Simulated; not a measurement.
# Interface layers in HfN/SiC/NbN, part 5 of 8

The clean HfN/SiC/NbN junction against two with a changed interface. The lower electrode is HfN rock salt(111), the upper one NbN rock salt(111); the barrier is SiC wurtzite(0001) (whole bilayers). In the first transport cell, after relaxation, the nearest pair of electrode and barrier is N–C at 3.60 Å, at a slant, too long for a bond, at the lower face and Nb–C at 2.54 Å, along the normal, at the upper one. A gap without bonds adds to the barrier. Added layers are forced onto the same net, whatever their own spacing. All share a net of side 3.203 Å, which strains the lower electrode by +0.0 %, the upper one by +2.5 % and the barrier by +3.7 %, against typed lattice constants near PBE's. The first steps treat the bulk electrodes alone.

PBE DFT, plane waves, PAW files (the session's first sound run).

So far, transmission at the Fermi level (a spin, zone mean): step 5 (T(E) of the junction, inserted clean, atomic planes in the barrier 8) 0.0786; step 6 (conductance, inserted clean, atomic planes in the barrier 8) 0.0937.

**7. Relaxing the interfaces, 17 atoms, inserted 1 monolayer of Pd at the left face**

This step: PBE DFT, plane waves, PAW files.

System of this step: HfN/1 monolayer of Pd/SiC/NbN. The cell holds 17 atoms: 2 Hf, 4 N, 1 Pd, 4 C, 4 Si and 2 Nb. Its edges and angles: a = 3.203 Å, b = 3.203 Å, c = 36.097 Å, α = 90.0°, β = 90.0°, γ = 120.0°. Vacuum lies along c.

The new interface needs a relaxation of its own, since bond lengths at the faces set the dipole and the overlap. A short slab in vacuum serves: only the barrier and the layers next to it are taken over, and later cells can add or drop layers in the barrier's middle. The dipole correction removes the field that unlike faces would set up across the vacuum.

input.yaml

```yaml
crystal:
  lattice:
    - [3.203, 0.0, 0.0]
    - [-1.6015, 2.7738793683, 0.0]
    - [0.0, 0.0, 36.0967342679]
  atoms:
    - { symbol: Hf, position: [0.33333333, 0.66666667, 0.2216266973] }
    - { symbol: "N", position: [0.66666667, 0.33333333, 0.2578558395] }
    - { symbol: Hf, position: [0.0, 0.0, 0.2940849818] }
    - { symbol: "N", position: [0.33333333, 0.66666667, 0.330314124] }
    - { symbol: Pd, position: [0.66666667, 0.33333333, 0.3607877949] }
    - { symbol: C, position: [0.0, 0.0, 0.3938031958] }
    - { symbol: Si, position: [0.33333333, 0.66666667, 0.4106370287] }
    - { symbol: C, position: [0.33333333, 0.66666667, 0.4622334107] }
    - { symbol: Si, position: [0.0, 0.0, 0.4790672436] }
    - { symbol: C, position: [0.0, 0.0, 0.5306636256] }
    - { symbol: Si, position: [0.33333333, 0.66666667, 0.5474974584] }
    - { symbol: C, position: [0.33333333, 0.66666667, 0.5990938404] }
    - { symbol: Si, position: [0.0, 0.0, 0.6159276733] }
    - { symbol: Nb, position: [0.33333333, 0.66666667, 0.6741723414] }
    - { symbol: "N", position: [0.66666667, 0.33333333, 0.7089059952] }
    - { symbol: Nb, position: [0.0, 0.0, 0.7436396489] }
    - { symbol: "N", position: [0.33333333, 0.66666667, 0.7783733027] }
kpoints:
  mp_grid: { grid: [8, 8, 1] }
scf:
  occupations: { method: fermi_dirac, width: 0.1 }
  max_iter: 150
hamiltonian:
  xc: pbe
efield:
  axis: 3
  dipole_correction: true
relax:
  f_tol: 0.04
  max_steps: 60
output:
  forces: true
```

Run with:

```console
$ dft run input.yaml --threads 8 --pin off --max-ram 24576MiB --backend cpu --events-out ev --progress --plain --runs-dir out
```

Numbers of over 12 decimals in the logs are rounded to 6 here.

The program printed:

```text
[...]
Crystal: 17 atoms, lattice volume = 320.710 Å³
Basis set: ecut = 420 eV, 6349 PW (Γ), exchange–correlation on 48×48×486 points (8 copies of the dense FFT grid, shifted against one another)
Bands: 91, of which v1, the nominal top of the filled ones, is band 74 counted from 1 (73 counted from 0)
Symmetry: 6 space group operations
[...]
k-points: 10 of 64 (time reversal used)
[...]
SCF iter   1: F=—  HF=-52606.335648 eV  |F-HF|=—  |Δ(HF+E_count)|=         —  Δρ=2.00e-2  dr2=2.10e1  ethr=1.77e-3  p=-0.050 e·Å  D=-2.84e-2 V/Å  ΔV_dip=1.02 eV  dr2_dipole=8.71e0  V_vac-E_F(+/−)=6.57/5.54 eV  ⟨swp⟩=8.7  Hψ=4840  notcnv=0  defer=7
[...]
SCF iter   8: F=-52605.826238 eV  HF=-52605.826284 eV  |F-HF|=4.61e-5  |Δ(HF+E_count)|=   1.80e-7  Δρ=3.01e-5  dr2=3.47e-5  ethr=2.70e-8  p=-0.132 e·Å  D=-7.47e-2 V/Å  ΔV_dip=2.70 eV  dr2_dipole=1.23e-5  V_vac-E_F(+/−)=7.27/4.57 eV  ⟨swp⟩=4.2  Hψ=3984  notcnv=0
SCF 1 converged in 8 iterations: F = -52605.826238 eV  dr2 = 3.47e-5
[...]
relax step   1: F+E_penalty+E_count = -52605.82623792 eV  Δ(F+E_penalty+E_count) = +0.000e0 eV  max|allowed force component| = 4.516e0 eV/Å  Δτ_max = 0.0000 Å  (8 SCF iters, dr2 threshold 4.00e-5 eV, accepted)
[...]
SCF iter   1: F=—  HF=-52607.780432 eV  |F-HF|=—  |Δ(HF+E_count)|=         —  Δρ=1.60e-2  dr2=6.30e0  ethr=3.10e-3  p=-0.132 e·Å  D=-7.47e-2 V/Å  ΔV_dip=2.70 eV  dr2_dipole=4.62e0  V_vac-E_F(+/−)=7.32/4.62 eV  ⟨swp⟩=4.9  Hψ=2339  notcnv=0  defer=8
[...]
SCF iter   7: F=-52607.484552 eV  HF=-52607.484572 eV  |F-HF|=2.01e-5  |Δ(HF+E_count)|=   2.21e-5  Δρ=4.03e-5  dr2=1.59e-5  ethr=6.76e-8  p=-0.064 e·Å  D=-3.62e-2 V/Å  ΔV_dip=1.31 eV  dr2_dipole=9.36e-6  V_vac-E_F(+/−)=5.89/4.58 eV  ⟨swp⟩=3.9  Hψ=3570  notcnv=0
[...]
SCF 2 converged in 7 iterations: F = -52607.484552 eV  dr2 = 1.59e-5
relax step   2: F+E_penalty+E_count = -52607.48455156 eV  Δ(F+E_penalty+E_count) = -1.658e0 eV  max|allowed force component| = 2.104e0 eV/Å  Δτ_max = 0.1948 Å  (7 SCF iters, dr2 threshold 1.00e-4 eV, accepted)
[...]
SCF iter   6: F=-52608.243094 eV  HF=-52608.243105 eV  |F-HF|=1.01e-5  |Δ(HF+E_count)|=   1.45e-5  Δρ=9.91e-5  dr2=4.96e-5  ethr=6.76e-8  p=-0.033 e·Å  D=-1.84e-2 V/Å  ΔV_dip=0.66 eV  dr2_dipole=2.27e-6  V_vac-E_F(+/−)=5.21/4.54 eV  ⟨swp⟩=4.4  Hψ=3999  notcnv=0
SCF 3 converged in 6 iterations: F = -52608.243094 eV  dr2 = 4.96e-5
relax step   3: F+E_penalty+E_count = -52608.24309442 eV  Δ(F+E_penalty+E_count) = -7.585e-1 eV  max|allowed force component| = 9.409e-1 eV/Å  Δτ_max = 0.1947 Å  (6 SCF iters, dr2 threshold 1.00e-4 eV, accepted)
[...]
relax step   4: F+E_penalty+E_count = -52608.55455347 eV  Δ(F+E_penalty+E_count) = -3.115e-1 eV  max|allowed force component| = 3.705e-1 eV/Å  Δτ_max = 0.1947 Å  (6 SCF iters, dr2 threshold 1.00e-4 eV, accepted)
[...]
relax step   5: F+E_penalty+E_count = -52608.65285128 eV  Δ(F+E_penalty+E_count) = -9.830e-2 eV  max|allowed force component| = 4.693e-1 eV/Å  Δτ_max = 0.2000 Å  (7 SCF iters, dr2 threshold 2.13e-5 eV, accepted)
[...]
relax step   6: F+E_penalty+E_count = -52608.68104593 eV  Δ(F+E_penalty+E_count) = -2.819e-2 eV  max|allowed force component| = 1.363e-1 eV/Å  Δτ_max = 0.1387 Å  (7 SCF iters, dr2 threshold 3.41e-5 eV, accepted)
SCF iter   1: F=—  HF=-52608.685795 eV  |F-HF|=—  |Δ(HF+E_count)|=         —  Δρ=1.72e-3  dr2=8.91e-2  ethr=1.67e-4  p=-0.035 e·Å  D=-1.95e-2 V/Å  ΔV_dip=0.70 eV  dr2_dipole=1.02e-1  V_vac-E_F(+/−)=5.30/4.59 eV  ⟨swp⟩=2.0  Hψ=1573  notcnv=0  defer=15
[...]
SCF iter   8: F=-52608.683853 eV  HF=-52608.683853 eV  |F-HF|=3.09e-9  |Δ(HF+E_count)|=   5.09e-8  Δρ=1.88e-6  dr2=2.88e-8  ethr=6.76e-11  p=-0.038 e·Å  D=-2.13e-2 V/Å  ΔV_dip=0.77 eV  dr2_dipole=3.29e-9  V_vac-E_F(+/−)=5.34/4.57 eV  ⟨swp⟩=5.4  Hψ=3461  notcnv=0
[...]
SCF 7 converged in 8 iterations: F = -52608.683853 eV  dr2 = 2.88e-8
relax step   7: F+E_penalty+E_count = -52608.68385278 eV  Δ(F+E_penalty+E_count) = -2.807e-3 eV  max|allowed force component| = 2.941e-2 eV/Å  Δτ_max = 0.0199 Å  (8 SCF iters, accepted)
SCF converged after 8 iterations
Free energy (F): -52608.683853 eV
[...]
Internal energy: -52608.487187 eV  (E = F + TS)
E sigma→0 (E₀):  -52608.585520 eV
Entropy (-TS):   -0.196665 eV (-11.569 meV/atom)
Fermi energy:    7.827684 eV
Dipole field:    D = -0.021279 V/Å  (p = -0.037714 e·Å, saw-weighted, corrected)
Work function:   Φ+ = 5.3416 eV   Φ− = 4.5733 eV
[...]
--- Forces (eV/Å), atoms counted from 1 ---
  atom   1  Hf    -0.00000000     0.00000000     0.02525785
  atom   2  N      0.00000000    -0.00000000    -0.00310353
  atom   3  Hf    -0.00000000     0.00000000    -0.01437087
  atom   4  N      0.00000000     0.00000000    -0.02559248
  atom   5  Pd     0.00000000    -0.00000000     0.02940523
  atom   6  C     -0.00000000     0.00000000    -0.00708333
  atom   7  Si     0.00000000    -0.00000000     0.00474836
  atom   8  C      0.00000000    -0.00000000    -0.00744098
  atom   9  Si    -0.00000000     0.00000000     0.00558008
  atom  10  C     -0.00000000     0.00000000    -0.01538977
  atom  11  Si     0.00000000    -0.00000000     0.01284863
  atom  12  C      0.00000000    -0.00000000    -0.01975157
  atom  13  Si    -0.00000000     0.00000000    -0.00483163
  atom  14  Nb    -0.00000000     0.00000000     0.00842124
  atom  15  N      0.00000000    -0.00000000    -0.00738234
  atom  16  Nb    -0.00000000     0.00000000    -0.00361757
  atom  17  N     -0.00000000     0.00000000     0.02223802
  max |Σ_I F_I| component: 6.47e-5 eV/Å
--- Relaxed structure (7 steps of the walk, 7 accepted, 0 SCFs on fresh bases) ---
  F+E_penalty+E_count = -52608.68385278 eV   max|allowed force component| = 2.941e-2 eV/Å
  atoms:
    - { symbol: Hf, position: [0.333333, 0.666667, 0.204560] }
    - { symbol: N, position: [0.666667, 0.333333, 0.241141] }
    - { symbol: Hf, position: [-4.136124974643996e-17, 1.972022403128141e-17, 0.280080] }
    - { symbol: N, position: [0.333333, 0.666667, 0.308433] }
    - { symbol: Pd, position: [0.666667, 0.333333, 0.352118] }
    - { symbol: C, position: [-4.136124974643966e-17, 1.9720224031280706e-17, 0.401692] }
    - { symbol: Si, position: [0.333333, 0.666667, 0.415416] }
    - { symbol: C, position: [0.333333, 0.666667, 0.470081] }
    - { symbol: Si, position: [-4.1361249746439655e-17, 1.972022403128073e-17, 0.485600] }
    - { symbol: C, position: [-4.136124974643965e-17, 1.972022403128073e-17, 0.539683] }
    - { symbol: Si, position: [0.333333, 0.666667, 0.555227] }
    - { symbol: C, position: [0.333333, 0.666667, 0.609219] }
    - { symbol: Si, position: [-4.1361249746439673e-17, 1.9720224031280577e-17, 0.624966] }
    - { symbol: Nb, position: [0.333333, 0.666667, 0.680065] }
    - { symbol: N, position: [0.666667, 0.333333, 0.713909] }
    - { symbol: Nb, position: [-4.136124974644202e-17, 1.9720224031276614e-17, 0.751511] }
    - { symbol: N, position: [0.333333, 0.666667, 0.774982] }
```

It took 23 s on 8 threads of Arm Neoverse V2, shared host; peak memory 1.5 GiB; 2.8 min of CPU time.

Step by step:

```csv
step,energy less that of the first step (eV),largest force component (eV/Å)
1,0.0000,4.5163
2,-1.6583,2.1038
3,-2.4169,0.9409
4,-2.7283,0.3705
5,-2.8266,0.4693
6,-2.8548,0.1363
7,-2.8576,0.0294
```

The run keeps the 6 symmetry operations that it works with, so distortions that break them were not tested.

The atoms that moved most (Å):

```csv
atom,dx,dy,dz,length
N4,0.000,0.000,-0.790,0.790
Hf1,0.000,0.000,-0.616,0.616
N2,0.000,0.000,-0.603,0.603
Hf3,0.000,0.000,-0.506,0.506
C12,0.000,0.000,0.365,0.365
Si13,0.000,0.000,0.326,0.326
C10,0.000,0.000,0.326,0.326
Pd5,0.000,0.000,-0.313,0.313
```

This step gave:

* free energy: -52608.6839 eV
* Fermi energy: 7.828 eV

The largest force component on a free atom ends at 0.029 eV/Å. At one or more of this run's solves the program warned of density in the dipole ramp over its bound, where dipole, forces and levels can be off.

(Continued in part 6 of 8.)

[Logs are printed without paths, hosts, clocks, repeated set-up lines and the standing remarks that a program may print on its own settings, such as how far it seeks lower states.]

[Hosts, paths, dates, database ids (printed as entryN), source tags and the programs' standing remarks are cut or masked in the printed files.]
